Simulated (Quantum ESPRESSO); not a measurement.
# Core-hole calculation of the Nd L₃ edge in NdS2 (P4/nmm), part 2 of 3

Aim: the near-edge shape at the Nd L₃ edge of NdS2 (P4/nmm), and what the core hole does to it.

Quantum ESPRESSO 7.5; X-ray absorption near-edge structure, plane-wave PAW LDA, one-electron final states by a Lanczos continued fraction.

So far. Step 2 (Ground state of the crystal): The mesh shows no gap, so the system is treated as a metal and the core electron is put at the Fermi level (neutral cell). Step 3 (Spectrum without a core hole, Nd atom 1): Main maxima below 30 eV (height): 4.6 eV (1.89) and 27.0 eV (0.79). At an L edge the dipole rule selects empty d (and weakly s) states on the absorber, and the strong line at the onset measures the empty part of its d band.

### 5. The atom with a core hole

Level of this step: all-electron atom with a core hole and its PAW potential, LDA, scalar-relativistic (Quantum ESPRESSO).

The frozen core must hold the hole, so the absorber gets a data set of its own.

Nd.lda-spdn-kjpaw-2pch.ld1.in

```
&input
   title='Nd', zed=60., rel=1, iswitch=3, dft='PZ',
   config='1s2 2s2 2p5 3s2 3p6 3d10 4s2 4p6 4d10 5s2 5p6 4f3.0 5d2 6s1.5 6p0.5'
/
&inputp
   file_pseudopw='Nd.lda-spdn-kjpaw-2pch.UPF', author='',
   lpaw=.true.,
   pseudotype=3,
   lloc=-1,
   rcloc=2.0,
   which_augfun='PSQ',
   rmatch_augfun_nc=.true.,
   nlcc=.true.,
   new_core_ps=.true.,
   rcore=1.1,
   tm=.true.,
   zval=12,
   lgipaw_reconstruction=.true., use_paw_as_gipaw=.true.
/
6
5S  1  0  2.00  0.00  1.40  1.70  0.0
6S  2  0  1.50  0.00  1.40  1.70  0.0
5P  2  1  6.00  0.00  1.40  1.90  0.0
6P  3  1  0.50  0.00  1.40  1.90  0.0
5D  3  2  2.00  0.00  1.40  1.80  0.0
5D  3  2  0.00  2.00  1.40  1.80  0.0
```

Started as:

```console
$ ld1.x < Nd.lda-spdn-kjpaw-2pch.ld1.in > Nd.lda-spdn-kjpaw-2pch.ld1.out
```

Log:

```text
     [... banner and references ...]
PAW data will be used for GIPAW calculation
     --------------------------- All-electron run ----------------------------

     Nd
     scalar relativistic calculation

     atomic number is 60.00
     dft =PZ   lsd =0 sic =0 latt =0  beta=0.20 tr2=1.0E-14
     Exchange-correlation= PZ
                           (   1   1   0   0   0   0   0)
     mesh =1257 r(mesh) = 100.04854 a.u. xmin = -7.00 dx = 0.01250
     1 Ry =  13.60569312 eV, c = 137.03599908

     n l     nl                  e(Ry)          e(Ha)          e(eV)
     1 0     1S 1( 2.00)     -3206.2704     -1603.1352    -43623.5310
     2 0     2S 1( 2.00)      -527.3946      -263.6973     -7175.5686
     2 1     2P 1( 5.00)      -474.1439      -237.0719     -6451.0560
[...]
3 2     3D 1(10.00)       -75.9081       -37.9540     -1032.7820
[...]
4 2     4D 1(10.00)       -10.1592        -5.0796      -138.2227
[...]
final scf error:  8.3E-15 reached in  38 iterations

     Etot =  -18767.017874 Ry,   -9383.508937 Ha, -255338.286029 eV

     Ekin =   19982.276368 Ry,    9991.138184 Ha,  271872.720156 eV
     Encl =  -45525.518040 Ry,  -22762.759020 Ha, -619406.227716 eV
     Eh   =    7192.431345 Ry,    3596.215672 Ha,   97858.013688 eV
     Exc  =    -416.207547 Ry,    -208.103773 Ha,   -5662.792157 eV

     normalization and overlap integrals

     s(1S/1S) =  1.000000  <r> =   0.0236  <r2> =    0.0008  r(max) =   0.0151
     s(1S/2S) = -0.019913
     s(1S/3S) = -0.008614
     s(1S/4S) = -0.004147
[...]
s(2S/2S) =  1.000000  <r> =   0.1005  <r2> =    0.0119  r(max) =   0.0857
[...]
normalization and overlap integrals

[...]
s(3D/3D) =  1.000000  <r> =   0.2367  <r2> =    0.0659  r(max) =   0.1931
     s(3D/4D) = -0.001089
     s(3D/5D) = -0.000275
[...]
s(4S/6S) = -0.000154
[...]
s(4P/6P) = -0.000098
     s(4D/4D) =  1.000000  <r> =   0.6801  <r2> =    0.5358  r(max) =   0.6024
     s(4D/5D) = -0.000200
     s(5S/5S) =  1.000000  <r> =   1.4018  <r2> =    2.2079  r(max) =   1.2753
     s(5S/6S) = -0.000085
     s(5P/5P) =  1.000000  <r> =   1.6134  <r2> =    2.9504  r(max) =   1.4271
     s(5P/6P) = -0.000050
     s(4F/4F) =  1.000000  <r> =   0.8809  <r2> =    0.9850  r(max) =   0.6100
     s(5D/5D) =  1.000000  <r> =   2.5336  <r2> =    7.6931  r(max) =   1.9264
     s(6S/6S) =  1.000000  <r> =   3.9551  <r2> =   17.7392  r(max) =   3.3809
     s(6P/6P) =  1.000000  <r> =   5.4011  <r2> =   33.4915  r(max) =   4.4511

     ------------------------ End of All-electron run ------------------------

     ---------------------- Testing the pseudopotential ----------------------

     Nd
     scalar relativistic calculation

     atomic number is 60.00   valence charge is 12.00
     dft = SLA  PZ   NOGX NOGC   lsd =0 sic =0 latt =0  beta=0.20 tr2=1.0E-14
     mesh =1257 r(mesh) = 100.04854 xmin = -7.00 dx = 0.01250

     n l     nl             e AE (Ry)        e PS (Ry)    De AE-PS (Ry)
[...]
3 1     6P   1( 0.50)       -0.13042       -0.13042       -0.00000
     3 2     5D   1( 2.00)       -0.34301       -0.34300       -0.00002

     eps = 8.2E-17  iter =  6

     Etot =  -18767.017874 Ry,   -9383.508937 Ha, -255338.286029 eV
     Etotps =  -483.446805 Ry,    -241.723402 Ha,   -6577.628870 eV

     Ekin =     143.408474 Ry,      71.704237 Ha,    1951.171693 eV
     Encl =    -274.255085 Ry,    -137.127543 Ha,   -3731.430528 eV
     Ehrt =      63.607555 Ry,      31.803778 Ha,     865.424880 eV
     Ecxc =    -416.207749 Ry,    -208.103875 Ha,   -5662.794915 eV
     (Ecc =     -53.023801 Ry,     -26.511901 Ha,    -721.425567 eV)

     ---------------------- End of pseudopotential test ----------------------
```

It took 0.84 s on 1 MPI rank of Arm Neoverse V2, shared host; peak memory 0.13 GiB.

### 6. Supercell with XCH, Nd atom 1

The holes are 5.7 Å apart. The excited electron is kept in the cell, where it fills the lowest empty states and screens the hole.

scf.in

```
&control
   calculation='scf', prefix='x', pseudo_dir='../pp', outdir='tmp', tprnfor=.true.
/
&system
   ibrav=0, nat=12, ntyp=3, nbnd=58
   ecutwfc=40, ecutrho=230
   occupations='smearing', smearing='mv', degauss=0.015
/
&electrons
   conv_thr=1.2e-07, electron_maxstep=120
   mixing_beta=0.5
/
ATOMIC_SPECIES
Nd0 1.0 Nd.lda-spdn-kjpaw-2pch.UPF
Nd 1.0 Nd.lda-spdn-kjpaw.UPF
S 1.0 S.lda-nl-kjpaw.UPF
CELL_PARAMETERS angstrom
  -4.02200000 4.02200000 0.00000000
  -4.02200000 -4.02200000 0.00000000
  4.02200000 0.00000000 8.03100000
ATOMIC_POSITIONS crystal
Nd0  0.11350000 0.11350000 0.72700000
Nd   0.61350000 0.61350000 0.72700000
Nd   0.38650000 0.88650000 0.27300000
Nd   0.88650000 0.38650000 0.27300000
S    0.93200000 0.93200000 0.36400000
S    0.43200000 0.43200000 0.36400000
S    0.56800000 0.06800000 0.63600000
S    0.06800000 0.56800000 0.63600000
S    0.00000000 0.50000000 0.00000000
S    0.50000000 0.00000000 0.00000000
S    0.00000000 0.00000000 0.00000000
S    0.50000000 0.50000000 0.00000000
K_POINTS automatic
5 5 5 0 0 0
```

Started as:

```console
$ OMP_NUM_THREADS=1 mpirun --oversubscribe --bind-to none -np 4 pw.x -nk 4 -in scf.in > scf.out
```

Log:

```text
     [... banner and references ...]
[banner, memory and clock lines left out]
using ibrav=0 with symmetry is DISCOURAGED, use correct ibrav instead

     G-vector sticks info

     bravais-lattice index     =            0
     lattice parameter (alat)  =      10.7487  a.u.
     unit-cell volume          =    1753.3974 (a.u.)^3
     number of atoms/cell      =           12
     number of atomic types    =            3
     number of electrons       =        93.00
     number of Kohn-Sham states=           58
     kinetic-energy cutoff     =      40.0000  Ry
     charge density cutoff     =     230.0000  Ry
     scf convergence threshold =      1.2E-07
     mixing beta               =       0.5000
     number of iterations used =            8  plain     mixing
     Exchange-correlation= SLA  PZ   NOGX NOGC
                           (   1   1   0   0   0   0   0)

     celldm(1)=  10.748700  celldm(2)=   0.000000  celldm(3)=   0.000000
     celldm(4)=   0.000000  celldm(5)=   0.000000  celldm(6)=   0.000000

     crystal axes: (cart. coord. in units of alat)
               a(1) = (  -0.707107   0.707107   0.000000 )
               a(2) = (  -0.707107  -0.707107   0.000000 )
               a(3) = (   0.707107   0.000000   1.411928 )

     reciprocal axes: (cart. coord. in units 2 pi/alat)
               b(1) = ( -0.707107  0.707107  0.354126 )
               b(2) = ( -0.707107 -0.707107  0.354126 )
               b(3) = (  0.000000  0.000000  0.708251 )

     PseudoPot. #1 for Nd:     Pseudo is Projector augmented-wave + core cor, Zval = 12.0

     PseudoPot. #2 for Nd:     Pseudo is Projector augmented-wave + core cor, Zval = 11.0

[...]
End of self-consistent calculation

          k = 0.0000 0.0000 0.0000 (  7463 PWs)   bands (ev):

   -33.2450 -28.0154 -28.0000 -27.9708 -13.3106 -13.3106 -13.2934  -9.3151
    -9.2862  -9.2862  -9.1872  -9.1872  -9.0987  -9.0946  -9.0062  -9.0062
    -4.2631  -2.6009  -2.4901  -2.4901  -2.4876  -2.4072  -2.1130  -0.8912
     3.8495   3.9418   5.1021   5.3842   5.3842   5.6956   5.6956   5.9331
     6.5263   6.5263   6.9684   7.1256   7.1256   7.4316   7.5184   7.6495
     7.6495   8.3198   8.3198   9.1204   9.3045  10.3224  10.3224  11.1064
    11.1835  11.3620  11.5234  11.9437  12.0661  12.0661  12.4122  12.6063
    12.7947  13.0347

     [... bands of 17 further k-points ...]

     the Fermi energy is    10.0091 ev

!    total energy              =   -2452.60647682 Ry
     total all-electron energy =    -82840.612191 Ry
     estimated scf accuracy    <       0.00000006 Ry
     smearing contrib. (-TS)   =       0.00009657 Ry
     internal energy E=F+TS    =   -2452.60657339 Ry

     The total energy is F=E-TS. E is the sum of the following terms:
     one-electron contribution =       8.90030375 Ry
     hartree contribution      =      47.44067098 Ry
     xc contribution           =    -312.33790720 Ry
     ewald contribution        =    -411.88589422 Ry
     one-center paw contrib.   =   -1784.72374670 Ry

     convergence has been achieved in  10 iterations

     Forces acting on atoms (cartesian axes, Ry/au):

     atom    1 type  1   force =     0.00000000    0.00000000    0.03831919
     atom    2 type  2   force =     0.00000000    0.00000000    0.01063254
     atom    3 type  2   force =    -0.00000000    0.00000000   -0.01207010
[...]
atom   11 type  3   force =    -0.00972483    0.00000000   -0.01508832
     atom   12 type  3   force =     0.00972483   -0.00000000   -0.01508832

     Total force =     0.061610     Total SCF correction =     0.000255

     XML data file, charge density, pseudopotentials, collected wavefunctions
```

It took 49 s on 4 MPI ranks; peak memory 0.26 GiB.

Energy with the hole: -1127103.948 eV, cores included.

### 7. Spectrum with XCH, Nd atom 1

The Lanczos recursion gives the spectrum without computing empty bands; each polarisation needs a run of its own on the full k mesh. xe0 is set between filled and empty states, and states below it are cut, here at the Fermi level, which holds the excited electron. The file of filecore holds the core orbital, taken from the hole-free data set.

xspectra.in

```
&input_xspectra
   calculation='xanes_dipole', edge='L3'
   prefix='x', outdir='tmp', xiabs=1, xe0=10.0091
   xonly_plot=.false., x_save_file='xanes.sav'
   xniter=3000, xcheck_conv=20, xerror=0.005
   xcoordcrys=.false., xepsilon(1)=1, xepsilon(2)=0, xepsilon(3)=0
/
&plot
   xnepoint=501, xemin=-10, xemax=70, terminator=.true., cut_occ_states=.true.
   xgamma=0.4
/
&pseudos
   filecore='../Nd.wfc'
/
&cut_occ
   cut_desmooth=0.1, cut_stepl=0.05, cut_stepu=0.05, cut_ierror=1e-5
/
5 5 5 0 0 0
```

xspectra_1.in, as its differences from xspectra.in of step 7:

```diff
@@ -5,3 +5,3 @@
    xniter=3000, xcheck_conv=20, xerror=0.005
-   xcoordcrys=.false., xepsilon(1)=1, xepsilon(2)=0, xepsilon(3)=0
+   xcoordcrys=.false., xepsilon(1)=0, xepsilon(2)=0, xepsilon(3)=1
 /
```

Started as:

```console
$ OMP_NUM_THREADS=1 mpirun --oversubscribe --bind-to none -np 4 xspectra.x -nk 4 -in xspectra.in > xspectra.out
```

Log:

```text
     [... banner and references ...]
Reading input_file

     calculation: xanes_dipole

     xepsilon  [cartesian coordinates]:   1.000000   0.000000   0.000000

     xonly_plot: FALSE
        => complete calculation: Lanczos + spectrum plot

     filecore (core-wavefunction file): ../Nd.wfc

     main plot parameters:
        cut_occ_states: TRUE
        gamma_mode:  constant
        -> using xgamma [eV]:  0.40
        xemin [eV]: -10.00
        xemax [eV]:  70.00
        xnepoint:  501
        xe0 [eV]:  10.009100 (energy zero read in input file)

     WARNING: variable ef_r is obsolete

                      Reading SCF save directory: x.save

     tmp/x.save/

     Exchange-correlation= PZ
                           (   1   1   0   0   0   0   0)

     G-vector sticks info

                           Getting the Fermi energy

     From SCF save directory:
        ehomo [eV]:   10.3629 (highest occupied level)
        elumo [eV]:   10.4120 (lowest occupied level)
        ef    [eV]:   10.3629

     -> ef (in eV) will be written in x_save_file

                           Energy zero of the spectrum

     -> ef will NOT be used as energy zero of the spectrum
       (because xe0 read in input file)

     G-vector sticks info

     bravais-lattice index     =            0
     lattice parameter (alat)  =      10.7487  a.u.
     unit-cell volume          =    1753.3974 (a.u.)^3
     number of atoms/cell      =           12
     number of atomic types    =            3
     number of electrons       =        93.00
     number of Kohn-Sham states=           58
     kinetic-energy cutoff     =      40.0000  Ry
     charge density cutoff     =     230.0000  Ry
     Exchange-correlation= PZ
                           (   1   1   0   0   0   0   0)

     celldm(1)=  10.748700  celldm(2)=   0.000000  celldm(3)=   0.000000
     celldm(4)=   0.000000  celldm(5)=   0.000000  celldm(6)=   0.000000

     crystal axes: (cart. coord. in units of alat)
               a(1) = (  -0.707107   0.707107   0.000000 )
               a(2) = (  -0.707107  -0.707107   0.000000 )
               a(3) = (   0.707107   0.000000   1.411928 )

     reciprocal axes: (cart. coord. in units 2 pi/alat)
               b(1) = ( -0.707107  0.707107  0.354126 )
               b(2) = ( -0.707107 -0.707107  0.354126 )
               b(3) = (  0.000000  0.000000  0.708251 )

     PseudoPot. #1 for Nd:     Pseudo is Projector augmented-wave + core cor, Zval = 12.0

     PseudoPot. #2 for Nd:     Pseudo is Projector augmented-wave + core cor, Zval = 11.0

     ../pp/S.lda-nl-kjpaw.UPF
     Pseudo is Projector augmented-wave + core cor, Zval =  6.0
     Shape of augmentation charge: PSQ
     Using radial grid of 1151 points,  4 beta functions with:
                l(1) =   0
                l(2) =   0
                l(3) =   1
                l(4) =   1
     Q(r) pseudized with 0 coefficients

     atomic species   valence    mass     pseudopotential
     Nd0              12.00     1.00000     Nd( 1.00)
     Nd               11.00     1.00000     Nd( 1.00)
     S                 6.00     1.00000     S ( 1.00)

      8 Sym. Ops. (no inversion) found

   Cartesian axes

     site n.     atom                  positions (alat units)
         1        Nd0    tau(   1) = (   0.3535534   0.0000000   1.0264717  )
         2        Nd     tau(   2) = (  -0.3535534   0.0000000   1.0264717  )
         3        Nd     tau(   3) = (  -0.7071068  -0.3535534   0.3854564  )
         4        Nd     tau(   4) = (  -0.7071068   0.3535534   0.3854564  )
         5        S      tau(   5) = (  -1.0606602  -0.0000000   0.5139418  )
         6        S      tau(   6) = (  -0.3535534  -0.0000000   0.5139418  )
         7        S      tau(   7) = (   0.0000000   0.3535534   0.8979862  )
         8        S      tau(   8) = (   0.0000000  -0.3535534   0.8979862  )
         9        S      tau(   9) = (  -0.3535534  -0.3535534   0.0000000  )
        10        S      tau(  10) = (  -0.3535534   0.3535534   0.0000000  )
        11        S      tau(  11) = (   0.0000000   0.0000000   0.0000000  )
        12        S      tau(  12) = (  -0.7071068   0.0000000   0.0000000  )

     number of k points=   125  Marzari-Vanderbilt smearing, width (Ry)=  0.0150

     Number of k-points >= 100: set verbosity='high' to print them.

     Dense  grid:   103089 G-vectors     FFT dimensions: (  54,  54,  81)

     Smooth grid:    59841 G-vectors     FFT dimensions: (  48,  48,  72)

     The potential is recalculated from file :
     tmp/x.save/charge-density

     Starting wfcs are   84 atomic wfcs
     Checking if some PAW data can be deallocated...

               Reading core wavefunction file for the absorbing atom

     ../Nd.wfc successfully read

                              Attributing the PAW radii
                     for the absorbing atom [units: Bohr radius]

        PAW proj 1: r_paw(l= 0)= 2.55  (1.5*r_cut)
        PAW proj 2: r_paw(l= 0)= 2.55  (1.5*r_cut)
        PAW proj 3: r_paw(l= 1)= 2.85  (1.5*r_cut)
        PAW proj 4: r_paw(l= 1)= 2.85  (1.5*r_cut)
        PAW proj 5: r_paw(l= 2)= 2.70  (1.5*r_cut)
        PAW proj 6: r_paw(l= 2)= 2.70  (1.5*r_cut)

        NB: The calculation will not necessary use all these r_paw values.
            - For a edge in the electric-dipole approximation,
              only the r_paw(l=1) values are used.
            - For a K edge in the electric-quadrupole approximation,
              only the r_paw(l=2) values are used.

            - For a L2 or L3 edge in the electric-quadrupole approximation,

              all projectors (s, p and d) are used.

                          Starting XANES calculation
                     in the electric dipole approximation
     Method of calculation based on the Lanczos recursion algorithm
        - STEP 1: Construction of a kpoint-dependent Lanczos basis,
          in which the Hamiltonian is tridiagonal (each 'iter'
          corresponds to the calculation of one more Lanczos vector)
        - STEP 2: Calculation of the cross-section as a continued fraction
          averaged over the k-points.

     ... Begin STEP 1 ...

        Radial transition matrix element(s) used in the calculation of the
        initial vector of the Lanczos basis (|tilde{phi}_abs> normalized)
l =  2    Radial matrix element proj. ( 1)=    0.00881510
l =  2    Radial matrix element proj. ( 2)=    0.01250230
l =  0    Radial matrix element proj. ( 1)=    0.00255922
l =  0    Radial matrix element proj. ( 2)=    0.00286470
NB: the    32 k-point are not all listed below because npool=  4

               Lanczos Number                 1  of            4

        |-------------------------------------------------------------
        ! k-point #     1:  ( 0.0000,  0.0000,  0.0000),  0.0160,   1
        |-------------------------------------------------------------
        |   Norm of the initial Lanczos vector: 0.68384700E-02
        |   Estimated error at iter     20:   1.00600778
        |   Estimated error at iter     40:   0.29642591
        |   Estimated error at iter     60:   0.27033372
        |   Estimated error at iter     80:   0.26342226
        |   Estimated error at iter    100:   0.19062373
[...]
!   => CONVERGED at iter    460 with error=  0.00471320
        |-------------------------------------------------------------
        ! k-point #     2:  ( 0.0000,  0.0000,  0.1417),  0.0160,   1
        |-------------------------------------------------------------
        |   Norm of the initial Lanczos vector: 0.68386332E-02
[...]
|   Estimated error at iter    500:   0.00964335
        |   Estimated error at iter    520:   0.00717981
        |   Estimated error at iter    540:   0.00785896
        !   => CONVERGED at iter    560 with error=  0.00280578
        |-------------------------------------------------------------
     [... 125 further k-points ...]
        ! k-point #    32:  (-0.2828, -0.0000,  0.2833),  0.0160,   1
        |-------------------------------------------------------------
        |   Norm of the initial Lanczos vector: 0.68386289E-02

     Results of STEP 1 successfully written in x_save_file
     x_save_file name:
     ->  xanes.sav
     x_save_file version:  2

     ... End STEP 1 ...

     ... Begin STEP 2 ...

     The spectrum is calculated using the following parameters:
        xe0 [eV]:   10.0091
        the occupied states are elimintate from the spectrum
        xemin [eV]: -10.00
        xemax [eV]:  70.00
        xnepoint:  501
        constant broadening parameter [eV]:    0.400
        Core level energy [eV]:  -6208.
         (from electron binding energy of neutral atoms in X-ray data booklet)

     Cross-section successfully written in xanes.dat

     ... End STEP 2 ...

                                END JOB XSpectra
```

Wall time 12 min (4 MPI ranks); peak memory 0.15 GiB; 48 min of CPU time.

The Nd L₃ spectrum, Nd atom 1, excited-electron core hole (neutral cell) (energy from the energy zero of the input (xe0, at the border of filled and empty states); intensity scaled to a mean of 1 over the first 20 eV; folded afterwards to Lorentzian half width 1.82 eV; the points at xe0, where the cut of filled states can leave a spike, are interpolated; polarised curves are means over the symmetry-equivalent atoms):

| E (eV) | isotropic | ε ⊥ c | ε ∥ c |
| --- | --- | --- | --- |
| -2.0 | 0.55 | 0.56 | 0.54 |
| -1.0 | 0.87 | 0.88 | 0.85 |
| 0.0 | 1.40 | 1.41 | 1.38 |
| 1.0 | 2.02 | 2.00 | 2.05 |
| 2.0 | 2.22 | 2.18 | 2.31 |
| 3.0 | 1.98 | 1.96 | 2.03 |
| 4.0 | 1.54 | 1.55 | 1.53 |
| 5.0 | 1.15 | 1.16 | 1.12 |
| 6.0 | 0.91 | 0.92 | 0.89 |
| 7.0 | 0.81 | 0.81 | 0.80 |
| 8.0 | 0.79 | 0.79 | 0.79 |
| 9.0 | 0.78 | 0.78 | 0.79 |
| 10.0 | 0.77 | 0.76 | 0.77 |
| 11.0 | 0.72 | 0.72 | 0.72 |
| 12.0 | 0.68 | 0.68 | 0.68 |
| 13.0 | 0.66 | 0.66 | 0.66 |
| 14.0 | 0.65 | 0.65 | 0.66 |
| 15.0 | 0.64 | 0.64 | 0.64 |
| 16.0 | 0.63 | 0.63 | 0.63 |
| 17.0 | 0.64 | 0.64 | 0.64 |
| 18.0 | 0.65 | 0.65 | 0.66 |
| 19.0 | 0.66 | 0.66 | 0.66 |
| 20.0 | 0.67 | 0.67 | 0.66 |
| 21.0 | 0.67 | 0.68 | 0.66 |
| 22.0 | 0.68 | 0.69 | 0.66 |
| 23.0 | 0.69 | 0.70 | 0.68 |
| 24.0 | 0.73 | 0.74 | 0.71 |
| 25.0 | 0.76 | 0.76 | 0.75 |
| 26.0 | 0.76 | 0.75 | 0.78 |
| 27.0 | 0.74 | 0.73 | 0.77 |
| 28.0 | 0.73 | 0.72 | 0.75 |
| 29.0 | 0.73 | 0.72 | 0.74 |
| 30.0 | 0.73 | 0.73 | 0.75 |
| 31.0 | 0.75 | 0.74 | 0.76 |
| 32.0 | 0.76 | 0.76 | 0.78 |

Main maxima below 30 eV (height): 1.8 eV (2.23). 

[end of part 2 of 3]

[Banner, clock and machine lines of the logs are left out without a mark of their own.]

[Logs are printed without paths, hosts, clocks, repeated set-up lines and the standing remarks that a program may print on its own settings, such as how far it seeks lower states.]

[Hosts, paths, dates, database ids (printed as entryN), source tags and the programs' standing remarks are cut or masked in the printed files.]

[Lists of maxima count a maximum above −3 eV only where it reaches 4 % of the highest in the window and stands out from its surroundings by 2 % of it (1.5 % where it reaches 55 %); shoulders and weaker maxima are passed over, and of the rest the first, up to two pre-edge ones and the few strongest are named.]
